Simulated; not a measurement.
# Screened interactions in TiO2 (1T sheet), part 2 of 3

Aim: U, U′ and J for the Ti t2g shell of TiO2 (1T sheet).

Non-magnetic PBEsol, then constrained RPA, plane waves, PAW.

So far. Step 2 (PBEsol bands and orbital weights): The gap is indirect, with the least direct gap 0.15 eV higher. Step 3 (Constrained RPA: Ti t2g, bands c1 to c3, 6×6×1 mesh …): On the Ti t2g shell, screening brings the on-site interaction from 15.7 eV down to U = 4.45 eV.

### 4. Constrained RPA: Ti d, bands c1 to c5, 6×6×1 mesh, medium accuracy

Level of this step: constrained RPA on PBEsol, plane waves, PAW.

Contents of input.yaml:

```yaml
crystal:
  lattice:
    - [0.0, 2.09137625, 2.09137625]
    - [2.09137625, -2.09137625, 0.0]
    - [16.48760825, 16.48760825, -16.48760825]
  atoms:
    - { symbol: Ti, position: [0.0, 0.0, 0.3217853089] }
    - { symbol: O, position: [0.3333333333, 0.6666666667, 0.3554250051] }
    - { symbol: O, position: [0.6666666667, 0.3333333333, 0.2881456128] }
  periodic: [true, true, false]
kpoints:
  mp_grid: { grid: [9, 9, 1] }
hamiltonian:
  xc: pbesol
scf:
  occupations: { method: gaussian, width: 0.08 }
  n_extra_bands: 19
  max_iter: 150
  lower_state_search: "off"
output:
  crpa:
    kmesh: [6, 6, 1]
    target_bands: [c1, c5]
    projections: [{ species: Ti, l: d, shell: 3 }]
  local_orbitals:
    kmesh: [12, 12, 1]
    orbitals: [{ species: Ti, l: d, shell: 3 }]
    window: { bands: [c1, c5] }
    seedname: lo
```

Launch:

```console
$ dft run input.yaml --threads 8 --pin off --max-ram 14745MiB --backend cpu --events-out ev --progress --plain --runs-dir out
```

Numbers of over 12 decimals in the logs are rounded to 6 here.

Log:

```text
[...]
Crystal: 3 atoms, lattice volume = 216.343 Å³
Basis set: ecut = 420 eV, 4151 PW (Γ)
Bands: 31, of which v1, the nominal top of the filled ones, is band 12 counted from 1 (11 counted from 0)
Symmetry: 12 space group operations
[...]
k-points: 12 of 81
[...]
SCF iter   1: F=—  HF=-3599.433055 eV  |F-HF|=—  |Δ(HF+E_count)|=         —  Δρ=7.28e-3  dr2=9.94e-2  ethr=1.77e-3  ⟨swp⟩=9.8  Hψ=2548  notcnv=0  defer=82
[...]
SCF iter   8: F=-3599.413444 eV  HF=-3599.413444 eV  |F-HF|=9.60e-10  |Δ(HF+E_count)|=   1.18e-7  Δρ=1.48e-6  dr2=2.92e-9  ethr=4.17e-10  ⟨swp⟩=20.8  Hψ=3612  notcnv=0
SCF 1 converged in 8 iterations: F = -3599.413444 eV  dr2 = 2.92e-9
[...]
cRPA screening: q 1/36
cRPA screening: q 2/36
cRPA screening: q 8/36 (q-point 3)
cRPA screening: q 14/36 (q-point 4)
cRPA screening: q 17/36 (q-point 8)
cRPA screening: q 23/36 (q-point 9)
cRPA screening: q 35/36 (q-point 15)
SCF converged after 8 iterations
Free energy (F): -3599.413444 eV
[...]
Internal energy: -3599.413444 eV  (E = F + TS)
E sigma→0 (E₀):  -3599.413444 eV
Fermi energy:    -6.980776 eV
[...]
--- Band table (eV; the first three rows and the last of 12) ---
  k-point 0: bands = [... 8 lower, -12.0775, -9.0475, -8.5116, -8.5116, -5.5690, -5.5690, -3.7659, -1.1845 (-1.1845°), ... 15 higher]
  k-point 1: bands = [... 8 lower, -11.9453, -9.1593, -8.7835, -8.7589, -5.4062, -5.2732, -3.8154, -1.6096 (-1.6096°), ... 15 higher]
  k-point 2: bands = [... 8 lower, -11.5183, -10.2719, -9.2636, -8.4145, -5.2051, -4.7632, -3.9861, -2.1302, ... 15 higher]
  k-point 11: bands = [... 8 lower, -11.1872, -9.8375, -9.8375, -9.4377, -5.3324, -4.2192, -4.2192, -1.7609, ... 15 higher]
  ° read free of the cell's end (the report's vacuum.weakly_bound_levels)
[...]
χ-basis size per q: N_G = 763..798
[...]
Site 0, 3D, 5 of 5 d orbitals (Wannier functions 1, 2, 3, 4, 5; wannier90's mr 1, 2, 3, 4, 5):
      screened: U = 4.4981 eV, U' = 3.6845 eV, J = 0.3874 eV
      screened d-shell averages: U_bar = F0 = 3.8473 eV, J_bar = 0.5501 eV
      screened, to within: U = 7.6e-3 eV, U' = 7.5e-3 eV, J = 5.4e-4 eV
      screened d-shell averages, to within: U_bar = 6.6e-3 eV, J_bar = 7.8e-4 eV
      bare: V = 15.8894 eV, V' = 14.7672 eV, J = 0.5182 eV
      bare d-shell averages: V_bar = F0 = 14.9917 eV, J_bar = 0.7427 eV
[...]
```

It took 38 s on 8 threads of Arm Neoverse V2, shared host; peak memory 2.1 GiB.

This step gave:

- U: 4.498 eV
- U prime (inter-orbital): 3.685 eV
- J: 0.3874 eV
- bare V: 15.89 eV
- bare J: 0.5182 eV
- stated bound on U: 0.007523 eV
- U over bare V: 0.2831
- electrons in the window: 0
- head of the constrained inverse dielectric matrix: 0.6698
- least eigenvalue of the projection's overlap: 0.5915
- target functions: 5
- bands in the sums: 34
- r.m.s. miss of the model bands: 3.63e-4 eV
- width of the target bands: 4.385 eV
- weight of the projected orbitals in the window: 0.7554

On the Ti d shell, screening brings the on-site interaction from 15.9 eV down to U = 4.50 eV.

Kanamori averages over each shell's functions. Crpa shells, by row:

| site | element | shell | orbitals | U (eV) | U' (eV) | J (eV) | bare V (eV) | bare V' (eV) | bare J (eV) | bound on U (eV) |
| --- | --- | --- | --- | --- | --- | --- | --- | --- | --- | --- |
| 1 | Ti | 3D | 5 | 4.498 | 3.685 | 0.3874 | 15.89 | 14.77 | 0.5182 | 0.007523 |

Density-density elements U_iijj, eV. U matrix, by row:

| orbital | Ti1 dz2 | Ti1 dxz | Ti1 dyz | Ti1 dx2-y2 | Ti1 dxy |
| --- | --- | --- | --- | --- | --- |
| Ti1 dz2 | 4.425 | 3.819 | 3.819 | 3.506 | 3.525 |
| Ti1 dxz | 3.819 | 4.547 | 3.671 | 3.623 | 3.671 |
| Ti1 dyz | 3.819 | 3.671 | 4.547 | 3.623 | 3.671 |
| Ti1 dx2-y2 | 3.506 | 3.623 | 3.623 | 4.425 | 3.917 |
| Ti1 dxy | 3.525 | 3.671 | 3.671 | 3.917 | 4.547 |

Exchange elements U_ijji, eV. J matrix, by row:

| orbital | Ti1 dz2 | Ti1 dxz | Ti1 dyz | Ti1 dx2-y2 | Ti1 dxy |
| --- | --- | --- | --- | --- | --- |
| Ti1 dz2 | - | 0.312 | 0.312 | 0.459 | 0.442 |
| Ti1 dxz | 0.312 | - | 0.427 | 0.399 | 0.427 |
| Ti1 dyz | 0.312 | 0.427 | - | 0.399 | 0.427 |
| Ti1 dx2-y2 | 0.459 | 0.399 | 0.399 | - | 0.268 |
| Ti1 dxy | 0.442 | 0.427 | 0.427 | 0.268 | - |

Projected local orbitals of the target window. The electronic bands at the labelled points (eV, zero at the Fermi level; # counts the bands kept):

| point | #1 | #2 | #3 | #4 |
| --- | --- | --- | --- | --- |
| Γ | 1.41 | 1.41 | 3.21 | 5.80 |
| halfway | 1.81 | 2.32 | 2.93 | 4.80 |
| M | 1.66 | 2.52 | 2.61 | 5.29 |
| halfway | 1.75 | 2.60 | 2.67 | 5.28 |
| K | 1.65 | 2.76 | 2.76 | 5.22 |
| halfway | 2.14 | 2.27 | 2.81 | 4.97 |
| Γ | 1.41 | 1.41 | 3.21 | 5.80 |

The same for Kohn-Sham, solved directly:

| point | #1 | #2 | #3 | #4 |
| --- | --- | --- | --- | --- |
| Γ | 1.41 | 1.41 | 3.21 | 5.80 |
| M | 1.66 | 2.52 | 2.61 | 5.29 |
| K | 1.65 | 2.76 | 2.76 | 5.22 |
| Γ | 1.41 | 1.41 | 3.21 | 5.80 |

The first set of electronic bands as a text plot (rows in eV, shown from 1.4 to 5.2 only):

```
    5.1 |     **        **                     *****     **
    4.9 |       **    **                            *****
    4.8 |         ****
    4.6 |
    4.4 |
    4.3 |
    4.1 |
    4.0 |
    3.8 |
    3.7 |
    3.5 |
    3.4 |
    3.2 |*****                                             ******
    3.0 |     ****                                       **
    2.9 |         ****                                ***
    2.7 |             **           ************     **
    2.6 |             ***************        *******
    2.4 |           **                            **
    2.3 |         **                                **
    2.1 |       **                                *******
    2.0 |     **                               ***       **
    1.8 |       **********        ***        **          **
    1.6 |   ****          ********   ********              **
    1.5 |*****                                               ****
         Γ                   M           K                      Γ
```

Onsite levels, by row:

| orbital | level less Fermi level (eV) |
| --- | --- |
| Ti1 dz2 | 5.165 |
| Ti1 dxz | 2.415 |
| Ti1 dyz | 2.415 |
| Ti1 dx2-y2 | 5.165 |
| Ti1 dxy | 2.415 |

Largest distinct elements between sites. Hoppings, by row:

| from | to | cell | distance (Å) | t (eV) |
| --- | --- | --- | --- | --- |
| Ti1 dz2 | Ti1 dxy | 0 1 0 | 2.958 | 0.3009 |
| Ti1 dxz | Ti1 dx2-y2 | 1 1 0 | 2.958 | 0.2606 |
| Ti1 dz2 | Ti1 dxz | -1 -1 0 | 2.958 | 0.1505 |
| Ti1 dyz | Ti1 dxy | -1 -1 0 | 2.958 | -0.1263 |
| Ti1 dxz | Ti1 dxz | 1 1 0 | 2.958 | -0.0989 |
| Ti1 dx2-y2 | Ti1 dx2-y2 | 0 -2 0 | 5.915 | 0.0985 |
| Ti1 dz2 | Ti1 dz2 | 0 1 0 | 2.958 | -0.0965 |
| Ti1 dz2 | Ti1 dx2-y2 | -1 0 0 | 2.958 | 0.0707 |
| Ti1 dxy | Ti1 dxz | 0 1 0 | 2.958 | -0.0701 |
| Ti1 dx2-y2 | Ti1 dx2-y2 | 0 1 0 | 2.958 | 0.0667 |
| Ti1 dz2 | Ti1 dz2 | 2 0 0 | 5.915 | 0.0637 |
| Ti1 dz2 | Ti1 dx2-y2 | 2 0 0 | 5.915 | 0.0602 |

### 5. Constrained RPA: Ti t2g + anion p, bands v6 to c3, 6×6×1 mesh, medium accuracy

input.yaml, the sections that differ from step 4:

```yaml
output:
  crpa:
    kmesh: [6, 6, 1]
    target_bands: [v6, c3]
    projections:
      - { species: Ti, l: d, shell: 3, orbitals: [dxz, dyz, dxy] }
      - { species: O, l: p, shell: 2 }
  local_orbitals:
    kmesh: [12, 12, 1]
    orbitals:
      - { species: Ti, l: d, shell: 3, orbitals: [dxz, dyz, dxy] }
      - { species: O, l: p, shell: 2 }
    window: { bands: [v6, c3] }
    seedname: lo
# crystal, kpoints, hamiltonian, scf: as in step 4
```

Log:

```text
[...]
Crystal: 3 atoms, lattice volume = 216.343 Å³
Basis set: ecut = 420 eV, 4151 PW (Γ)
Bands: 31, of which v1, the nominal top of the filled ones, is band 12 counted from 1 (11 counted from 0)
Symmetry: 12 space group operations
[...]
k-points: 12 of 81
[...]
SCF iter   1: F=—  HF=-3599.433055 eV  |F-HF|=—  |Δ(HF+E_count)|=         —  Δρ=7.28e-3  dr2=9.94e-2  ethr=1.77e-3  ⟨swp⟩=9.8  Hψ=2548  notcnv=0  defer=82
[...]
SCF iter   8: F=-3599.413444 eV  HF=-3599.413444 eV  |F-HF|=9.60e-10  |Δ(HF+E_count)|=   1.18e-7  Δρ=1.48e-6  dr2=2.92e-9  ethr=4.17e-10  ⟨swp⟩=20.8  Hψ=3612  notcnv=0
SCF 1 converged in 8 iterations: F = -3599.413444 eV  dr2 = 2.92e-9
[...]
cRPA screening: q 1/36
cRPA screening: q 2/36
cRPA screening: q 6/36 (q-point 3)
cRPA screening: q 10/36 (q-point 4)
cRPA screening: q 12/36 (q-point 8)
cRPA screening: q 14/36 (q-point 9)
cRPA screening: q 18/36 (q-point 10)
cRPA screening: q 22/36 (q-point 11)
cRPA screening: q 26/36 (q-point 12)
cRPA screening: q 28/36 (q-point 15)
cRPA screening: q 30/36 (q-point 16)
cRPA screening: q 34/36 (q-point 17)
cRPA screening: q 36/36 (q-point 22)
SCF converged after 8 iterations
Free energy (F): -3599.413444 eV
[...]
Internal energy: -3599.413444 eV  (E = F + TS)
E sigma→0 (E₀):  -3599.413444 eV
Fermi energy:    -6.980776 eV
[...]
--- Band table (eV; the first three rows and the last of 12) ---
  k-point 0: bands = [... 8 lower, -12.0775, -9.0475, -8.5116, -8.5116, -5.5690, -5.5690, -3.7659, -1.1845 (-1.1845°), ... 15 higher]
  k-point 1: bands = [... 8 lower, -11.9453, -9.1593, -8.7835, -8.7589, -5.4062, -5.2732, -3.8154, -1.6096 (-1.6096°), ... 15 higher]
  k-point 2: bands = [... 8 lower, -11.5183, -10.2719, -9.2636, -8.4145, -5.2051, -4.7632, -3.9861, -2.1302, ... 15 higher]
  k-point 11: bands = [... 8 lower, -11.1872, -9.8375, -9.8375, -9.4377, -5.3324, -4.2192, -4.2192, -1.7609, ... 15 higher]
  ° read free of the cell's end (the report's vacuum.weakly_bound_levels)
[...]
χ-basis size per q: N_G = 763..798
[...]
Each shell's averages of U are screened by what lies outside the whole window alone: parameters of one model of all the shells.
    Site 0, 3D, 3 of 5 d orbitals (Wannier functions 1, 2, 3; wannier90's mr 2, 3, 5):
      screened: U = 8.1058 eV, U' = 6.9918 eV, J = 0.5561 eV
      screened, to within: U = 1.9e-2 eV, U' = 1.9e-2 eV, J = 8.2e-4 eV
      bare: V = 18.1773 eV, V' = 16.7948 eV, J = 0.6908 eV
    Site 1, 2P, 3 of 3 p orbitals (Wannier functions 4, 5, 6; wannier90's mr 1, 2, 3):
      screened: U = 8.1744 eV, U' = 6.7380 eV, J = 0.6798 eV
      screened, to within: U = 3.1e-2 eV, U' = 3.1e-2 eV, J = 1.2e-3 eV
      bare: V = 18.5612 eV, V' = 16.6678 eV, J = 0.8934 eV
    Site 2, 2P, 3 of 3 p orbitals (Wannier functions 7, 8, 9; wannier90's mr 1, 2, 3):
      screened: U = 8.1744 eV, U' = 6.7380 eV, J = 0.6798 eV
      screened, to within: U = 3.1e-2 eV, U' = 3.1e-2 eV, J = 1.2e-3 eV
      bare: V = 18.5612 eV, V' = 16.6678 eV, J = 0.8934 eV
[...]
```

Elapsed: 81 s, on 8 threads; peak memory 2.1 GiB; 9.8 min of CPU time.

This step gave:

| Item | Value |
| --- | --- |
| U | 8.106 eV |
| U prime (inter-orbital) | 6.992 eV |
| J | 0.5561 eV |
| bare V | 18.18 eV |
| bare J | 0.6908 eV |
| stated bound on U | 0.01839 eV |
| U over bare V | 0.4459 |
| electrons in the window | 12 |
| head of the constrained inverse dielectric matrix | 0.8146 |
| least eigenvalue of the projection's overlap | 0.5609 |
| target functions | 9 |
| bands in the sums | 30 |
| r.m.s. miss of the model bands | 2.96e-5 eV |
| width of the target bands | 9.228 eV |
| weight of the projected orbitals in the window | 0.9655 |

On the Ti t2g shell, screening brings the on-site interaction from 18.2 eV down to U = 8.11 eV.

Kanamori averages over each shell's functions. Crpa shells, by row:

| site | element | shell | orbitals | U (eV) | U' (eV) | J (eV) | bare V (eV) | bare V' (eV) | bare J (eV) | bound on U (eV) |
| --- | --- | --- | --- | --- | --- | --- | --- | --- | --- | --- |
| 1 | Ti | 3D | 3 | 8.106 | 6.992 | 0.5561 | 18.18 | 16.79 | 0.6908 | 0.01839 |
| 2 | O | 2P | 3 | 8.174 | 6.738 | 0.6798 | 18.56 | 16.67 | 0.8934 | 0.03029 |
| 3 | O | 2P | 3 | 8.174 | 6.738 | 0.6798 | 18.56 | 16.67 | 0.8934 | 0.03029 |

Density-density elements U_iijj, eV. U matrix, by row:

| orbital | Ti1 dxz | Ti1 dyz | Ti1 dxy | O2 pz | O2 px | O2 py | O3 pz | O3 px | O3 py |
| --- | --- | --- | --- | --- | --- | --- | --- | --- | --- |
| Ti1 dxz | 8.106 | 6.992 | 6.992 | 3.719 | 4.349 | 3.67 | 4.349 | 3.719 | 3.67 |
| Ti1 dyz | 6.992 | 8.106 | 6.992 | 3.496 | 4.055 | 3.496 | 4.349 | 3.67 | 3.719 |
| Ti1 dxy | 6.992 | 6.992 | 8.106 | 3.67 | 4.349 | 3.719 | 4.055 | 3.496 | 3.496 |
| O2 pz | 3.719 | 3.496 | 3.67 | 8.174 | 6.738 | 6.738 | 3.25 | 3.336 | 3.099 |
| O2 px | 4.349 | 4.055 | 4.349 | 6.738 | 8.174 | 6.738 | 3.336 | 3.25 | 3.099 |
| O2 py | 3.67 | 3.496 | 3.719 | 6.738 | 6.738 | 8.174 | 3.099 | 3.099 | 2.952 |
| O3 pz | 4.349 | 4.349 | 4.055 | 3.25 | 3.336 | 3.099 | 8.174 | 6.738 | 6.738 |
| O3 px | 3.719 | 3.67 | 3.496 | 3.336 | 3.25 | 3.099 | 6.738 | 8.174 | 6.738 |
| O3 py | 3.67 | 3.719 | 3.496 | 3.099 | 3.099 | 2.952 | 6.738 | 6.738 | 8.174 |

Exchange elements U_ijji, eV. J matrix, by row:

| orbital | Ti1 dxz | Ti1 dyz | Ti1 dxy | O2 pz | O2 px | O2 py | O3 pz | O3 px | O3 py |
| --- | --- | --- | --- | --- | --- | --- | --- | --- | --- |
| Ti1 dxz | - | 0.556 | 0.556 | 0.046 | 0.105 | 0.01 | 0.105 | 0.046 | 0.01 |
| Ti1 dyz | 0.556 | - | 0.556 | 0.007 | 0.073 | 0.007 | 0.105 | 0.01 | 0.046 |
| Ti1 dxy | 0.556 | 0.556 | - | 0.01 | 0.105 | 0.046 | 0.073 | 0.007 | 0.007 |
| O2 pz | 0.046 | 0.007 | 0.01 | - | 0.68 | 0.68 | 0.007 | 0.017 | 0.003 |
| O2 px | 0.105 | 0.073 | 0.105 | 0.68 | - | 0.68 | 0.017 | 0.007 | 0.003 |
| O2 py | 0.01 | 0.007 | 0.046 | 0.68 | 0.68 | - | 0.003 | 0.003 | 0.001 |
| O3 pz | 0.105 | 0.105 | 0.073 | 0.007 | 0.017 | 0.003 | - | 0.68 | 0.68 |
| O3 px | 0.046 | 0.01 | 0.007 | 0.017 | 0.007 | 0.003 | 0.68 | - | 0.68 |
| O3 py | 0.01 | 0.046 | 0.007 | 0.003 | 0.003 | 0.001 | 0.68 | 0.68 | - |

Projected local orbitals of the target window. The electronic bands at the labelled points (eV, zero at the Fermi level; v1 is the highest filled band, c1 the lowest empty one):

| point | v4 | v3 | v2 | v1 | c1 | c2 | c3 |
| --- | --- | --- | --- | --- | --- | --- | --- |
| Γ | -5.10 | -2.07 | -1.53 | -1.53 | 1.41 | 1.41 | 3.21 |
| halfway | -4.45 | -3.49 | -2.38 | -1.41 | 1.81 | 2.32 | 2.93 |
| M | -3.98 | -3.14 | -2.57 | -2.05 | 1.66 | 2.52 | 2.61 |
| halfway | -3.41 | -3.36 | -2.91 | -2.14 | 1.75 | 2.60 | 2.67 |
| K | -4.21 | -2.86 | -2.86 | -2.46 | 1.65 | 2.76 | 2.76 |
| halfway | -4.30 | -3.35 | -2.91 | -1.39 | 2.14 | 2.27 | 2.81 |
| Γ | -5.10 | -2.07 | -1.53 | -1.53 | 1.41 | 1.41 | 3.21 |

The same for Kohn-Sham, solved directly:

| point | v4 | v3 | v2 | v1 | c1 | c2 | c3 |
| --- | --- | --- | --- | --- | --- | --- | --- |
| Γ | -5.10 | -2.07 | -1.53 | -1.53 | 1.41 | 1.41 | 3.21 |
| M | -3.98 | -3.14 | -2.57 | -2.05 | 1.66 | 2.52 | 2.61 |
| K | -4.21 | -2.86 | -2.86 | -2.46 | 1.65 | 2.76 | 2.76 |
| Γ | -5.10 | -2.07 | -1.53 | -1.53 | 1.41 | 1.41 | 3.21 |

The first set of electronic bands as a text plot (rows in eV):

```
    3.0 |+++++++++++                                  +++++++++++
    2.6 |           ++++++++++++++++++++++++++++++++++
    2.3 |       ++++++                            ++++
    1.9 |     ++++++++++++++   +++++++++   +++++++    +++++++
    1.5 |+++++++            +++         +++                ++++++
    1.1 |
    0.7 |
    0.3 |
   -0.1 |
   -0.4 |
   -0.8 |
   -1.2 |                                           *****
   -1.6 |***************                       *****     ********
   -2.0 |*******        ************         **            ******
   -2.4 |       ******              *********            **
   -2.7 |     **      ***********************       *******
   -3.1 |       **      *********** ****   *********  ***
   -3.5 |         ******        *****               **
   -3.9 |                 ******     ***   *********
   -4.3 |         **************        ***         **
   -4.7 |     ******            *****               *******
   -5.1 |*******                     ****************************
   -5.4 |       ********           ***
   -5.8 |               ***********
         Γ                   M           K                      Γ
```

(Continued in part 3 of 3.)

[Paths, hosts, dates, memory and timing lines, banners, echoed tables and standing remarks are left out of the program output.]

[Logs are printed without paths, hosts, clocks, repeated set-up lines and the standing remarks that a program may print on its own settings, such as how far it seeks lower states.]

[Runs of the session that timed out or met a known fault of the program may be left out.]

[Hosts, paths, dates, database ids (printed as entryN), source tags and the programs' standing remarks are cut or masked in the printed files.]
